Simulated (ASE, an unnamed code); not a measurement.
# 1T-ZrS2 zigzag nanoribbon, bare edges, Se on S sites (60 atoms): support functions against a reference, part 2 of 2

Aim: test how closely localised support functions follow the reference on 1T-ZrS2 zigzag nanoribbon, bare edges, Se on S sites (60 atoms), and at what cost. A setting counts as converged where the r.m.s. difference of forces stays under 1 % of the r.m.s. force.

unnamed code; Kohn-Sham DFT, PBE, PAW (set soft_2, large core), plane waves.

The cell: 20 Zr, 35 S and 5 Se. Beside vacuum, support functions can miss their usual error bounds without a warning. The main run has no spin polarisation. Only the Γ point is sampled, in a cell whose periodic width is 15 Å.

So far. Step 2 (Plane-wave single point): Mean Löwdin charges: S -0.31, Se -0.22, Zr +0.73 e (they miss 0.58 % of the electrons, so they add up to more than the cell's charge). Just under the Fermi level the largest share is S p (51 % of the projected weight), just over it Zr d (51 % of the projected weight).

## Step 3: Structure statistics

Bonds and neighbours are counted at the geometry of the runs.

Normalised to the volume that the atoms fill. Pair distribution functions g(r), in bins of 0.2 Å:

```csv
r (Å),total,S-S,S-Zr,S-Se,Zr-Zr,Zr-Se,Se-Se
2.50,4.06,0.00,9.25,0.00,0.00,8.20,0.00
2.70,0.40,0.00,0.71,0.00,0.00,2.13,0.00
2.90,0.00,0.00,0.00,0.00,0.00,0.00,0.00
3.10,0.00,0.00,0.00,0.00,0.00,0.00,0.00
3.30,0.00,0.00,0.00,0.00,0.00,0.00,0.00
3.50,0.47,1.00,0.00,0.88,0.19,0.00,3.06
3.70,3.87,6.12,0.00,7.76,9.33,0.00,0.00
3.90,0.00,0.00,0.00,0.00,0.00,0.00,0.00
4.10,0.00,0.00,0.00,0.00,0.00,0.00,0.00
4.30,0.00,0.00,0.00,0.00,0.00,0.00,0.00
4.50,1.36,0.00,3.08,0.00,0.00,2.93,0.00
4.70,0.00,0.00,0.00,0.00,0.00,0.00,0.00
4.90,0.00,0.00,0.00,0.00,0.00,0.00,0.00
5.10,0.47,1.00,0.00,1.38,0.00,0.00,0.00
5.30,0.02,0.03,0.00,0.10,0.00,0.00,0.00
5.50,0.00,0.00,0.00,0.00,0.00,0.00,0.00
5.70,1.22,0.00,2.69,0.00,0.00,3.10,0.00
5.90,0.28,0.00,0.62,0.00,0.00,0.72,0.00
6.10,0.00,0.00,0.00,0.00,0.00,0.00,0.00
6.30,1.54,2.70,0.00,3.22,2.69,0.00,0.98
6.50,0.01,0.00,0.00,0.07,0.00,0.00,0.95
6.70,0.00,0.00,0.00,0.00,0.00,0.00,0.00
6.90,0.00,0.00,0.00,0.00,0.00,0.00,0.00
7.10,0.00,0.00,0.00,0.00,0.00,0.00,0.00
7.30,0.66,1.03,0.00,0.73,2.01,0.00,2.95
7.50,0.00,0.00,0.00,0.00,0.00,0.00,0.71
7.70,0.71,0.00,1.59,0.00,0.00,1.63,0.00
7.90,0.05,0.00,0.08,0.00,0.00,0.32,0.00
```

Bonds by pair of elements; cutoffs follow the first minimum of g(r), held within bounds set by covalent radii, and pairs that aren't listed don't count as bonded:

```csv
pair A-B,cutoff (Å),bonds,mean length (Å),spread (Å),shortest (Å),B about A,A about B
S-Zr,3.02,94,2.57,0.025,2.51,2.69,4.7
Zr-Se,3.02,14,2.58,0.032,2.51,0.7,2.8
```

How many atoms have how many bonded neighbours:

```csv
element,mean,1,2,3,6
S,2.69,4,3,28,0
Se,2.8,0,1,4,0
Zr,5.4,0,0,4,16
```

Bond angles (no mean is given where the spread exceeds 20°):

```csv
angle,count,mean (°),spread (°)
S-Zr-S,184,-,-
Zr-S-Zr,87,90.8,0.8
S-Zr-Se,66,-,-
Zr-Se-Zr,13,90.7,0.9
Se-Zr-Se,2,88.8,1.5
```

Bond length by coordination (bonds to H left out):

```csv
element,coordination,atoms,mean bond length (Å)
S,1,4,2.58
S,2,3,2.57
S,3,28,2.57
Se,2,1,2.56
Se,3,4,2.58
Zr,3,4,2.56
Zr,6,16,2.57
```

With the cutoffs above, 80 % of S atoms have 3, 80 % of Se atoms have 3 and 80 % of Zr atoms have 6 bonded neighbours.

A closer look about Zr46, which has 3 bonded neighbours where the commonest count for Zr is 6: 8 atoms, nearest first, numbered in the order of the input, with positions taken from that point.

```csv
atom,x,y,z,distance (Å),bonds,Löwdin charge (e),Fx,Fy,Fz (eV/Å)
Zr46,0.00,0.00,0.00,0.00,3,0.59,0.12,2.03,0.03
S33,-1.82,1.03,-1.42,2.52,3,-0.26,0.02,-1.02,0.12
S47,0.00,2.09,1.45,2.54,3,-0.32,0.27,-1.76,0.33
S48,1.87,1.02,-1.43,2.57,3,-0.27,-0.15,-1.01,0.35
Zr34,-1.82,3.15,0.06,3.63,6,0.75,-0.07,1.46,-0.65
Zr31,-3.66,0.00,-0.01,3.66,3,0.58,0.00,2.08,0.34
Zr49,1.87,3.15,0.03,3.67,6,0.77,-0.04,1.28,-0.56
Zr1,3.67,-0.01,0.03,3.67,3,0.58,0.31,2.15,-0.22
```

The column of bonds counts only the pairs S-Zr within 3.02 Å, Zr-Se within 3.02 Å; other neighbours, such as metal atoms beside each other in a compound, aren't counted, and periodic images can show an atom twice.

## Step 4: Support functions medium

With localised support functions most steps grow linearly with size, though the diagonalisation grows faster unless the density matrix is cut; this run measures error and cost at this size.

This step: Kohn-Sham DFT, PBE, PAW (set soft_2, large core), localised support functions (medium) (unnamed code).

input.yaml

```yaml
crystal:
  lattice:
    - [14.64, 0.0, 0.0]
    - [0.0, 24.79171, 0.0]
    - [0.0, 0.0, 12.92]
  atoms:
    [... the 60 atom lines of step 2 ...]
kpoints:
  mp_grid: { grid: [1, 1, 1] }
hamiltonian:
  xc: pbe
  pseudopotentials: { kind: paw, core: large }
scf:
  occupations: { method: gaussian, width: 0.025 }
  eigensolver: { kind: { support_functions: { accuracy: medium } } }
  mixing: { beta: 0.2 }
  max_iter: 150
output:
  forces: true
  eigenvalues: true
```

Launch:

```
$ dft run input.yaml --threads 8 --pin off --max-ram 15872MiB --backend cpu --events-out ev --progress --plain --runs-dir out
```

Numbers of over 12 decimals in the logs are rounded to 6 here.

The program printed:

```text
Warning: scf.eigensolver.kind.support_functions: disabling space-group detection — the functions' gradient is summed over unrotated k-points, so no spatial operation reduces the k-mesh or symmetrises the density; time reversal is kept, so that k and −k are solved as one point where they differ and the mesh holds both, and exact exchange and, on two spinor components, a DFT+U term hold to it where the run has them: [...]
settings of this run that can trade accuracy for cost: scf.eigensolver.kind.support_functions [...]
[...]
Crystal: 60 atoms, lattice volume = 4689.322 Å³
Basis set: ecut = 420 eV, 91781 PW (Γ), exchange–correlation on 200×360×180 points (8 copies of the dense FFT grid, shifted against one another)
Bands: 288, of which v1, the nominal top of the filled ones, is band 240 counted from 1 (239 counted from 0)
Symmetry: 1 space group operations
k-points: 1
[...]
SCF iter   1: F=—  HF=-128210.435267 eV  |F-HF|=—  |Δ(HF+E_count)|=         —  Δρ=2.87e-2  dr2=2.61e2  ethr=1.00e-1
[...]
SCF iter  52: F=-128202.421280 eV  HF=-128202.421279 eV  |F-HF|=1.33e-6  |Δ(HF+E_count)|=   6.12e-5  Δρ=7.83e-7  dr2=5.31e-8  ethr=1.84e-11
SCF 1 converged in 52 iterations: F = -128202.423075 eV  dr2 = 5.31e-8
[...]
SCF converged after 52 iterations
Stability not checked: this state was not tested for a lower state beside it, because the mixer in use, unlike msr1, does not test its closes by its own steps (another_mixer; see scf.mixing.algorithm and scf.lower_state_search)
Free energy (F): -128202.423075 eV
[...]
Internal energy: -128202.399977 eV  (E = F + TS)
E sigma→0 (E₀):  -128202.411526 eV
Entropy (-TS):   -0.023098 eV (-0.385 meV/atom)
Fermi energy:    -1.458210 eV
[...]
--- Forces (eV/Å), atoms counted from 1 ---
  atom   1  Zr     0.31130092     2.14902773    -0.22366585
  atom   2  S     -0.14544838    -1.50463628     0.11656006
  atom   3  S      0.10102705    -1.15743681     0.76342807
  atom   4  Zr    -0.06905367     1.02607833    -0.30866953
  atom   5  S      0.02180428    -0.77944815     0.07632967
  atom   6  S     -0.00790378    -0.72056035     0.20878395
  atom   7  Zr     0.73549229     0.23174310     0.51159983
  atom   8  S     -0.12670089    -0.37191737     0.13942357
  atom   9  S      0.07194555    -0.30953013     0.00605346
  atom  10  Zr     0.29592510     0.36954402    -0.45274102
  atom  11  Se     0.03694438    -0.76264757     1.63493570
  atom  12  S      0.16229802    -0.53550060    -0.08527466
  atom  13  Zr    -0.33624945     1.87843268    -0.76413856
  atom  14  S      0.06911534    -0.53773663    -0.70340107
[...]
atom  59  S     -0.07948313    -0.59477099    -0.85162865
  atom  60  S      0.09526157    -0.07922709     0.71508275
  max |Σ_I F_I| component: 5.07e-4 eV/Å
--- Band table (eV) ---
[...]
```

Wall time 3.1 min (8 threads of Arm Neoverse V2, shared host); peak memory 5.6 GiB; 24 min of CPU time.

The program notes that the band table was not solved further than the SCF left it and it switched symmetry off. Further notices: vacuum switching off with vacuum.

Keys that differ from the reference: support_functions.accuracy = "medium", scf.max_iter = 150 and scf.mixing.beta = 0.2.

Forces differ from the reference by 0.31 meV/Å r.m.s., 0.041 % of their size, well within a tolerance of 1 %; the energy by -0.32 meV/atom. It took 3.1 min and 52 cycles; the reference's time can't be set against it, since the two runs asked for unlike analyses.

## Step 5: The ladder side by side

Differences are against the plane-wave reference (Kohn-Sham DFT, PBE, PAW (set soft_2, large core), plane waves), whose r.m.s. force component is 0.751 eV/Å. Energies are set beside the reference only for runs with its functional, potentials and electron count. Times are for 8 threads of Arm Neoverse V2, shared host. The reference's time includes the DOS and grids, which some other runs skip.

```csv
run,"Δ force, r.m.s. (meV/Å)",share of r.m.s. force (%),Δ energy (meV/atom),cycles,time,host memory (GiB)
reference,-,-,-,27,59 s,4.6
support functions medium,0.311,0.0414,-0.321,52,3.1 min,5.6
```

## Step 6: Summary of results

```yaml
free_energy_per_atom: -2136.7067 eV/atom
r_m_s_force_component: 0.7508 eV/Å
wall_time_of_the_2_dft_runs: 4.1 min
```

**Reading.** Against plane waves at 420 eV, the forces differ by 0.31 meV/Å (0.041 %) with support functions medium. At 60 atoms the run with support functions medium takes roughly 3.2 times the time of plane waves (whose run also made extra analyses, so the like-for-like ratio is larger), in 52 SCF cycles against 27. Differences between support functions and plane waves include what basis error the plane-wave run still has.

2 levels are partly filled, by over 2 % (at Γ alone): at this level the cell shows no clear gap. Levels of broken or missing bonds inside a gap of the host would look the same. With the cutoffs above, 80 % of S atoms have 3, 80 % of Se atoms have 3 and 80 % of Zr atoms have 6 bonded neighbours.

What to keep in mind: The geometry was built by rule, was displaced at random and isn't relaxed at this level: its force components are 0.75 eV/Å r.m.s.

[Logs are printed without paths, hosts, clocks, repeated set-up lines and the standing remarks that a program may print on its own settings, such as how far it seeks lower states.]

[Hosts, paths, dates, database ids (printed as entryN), source tags and the programs' standing remarks are cut or masked in the printed files.]
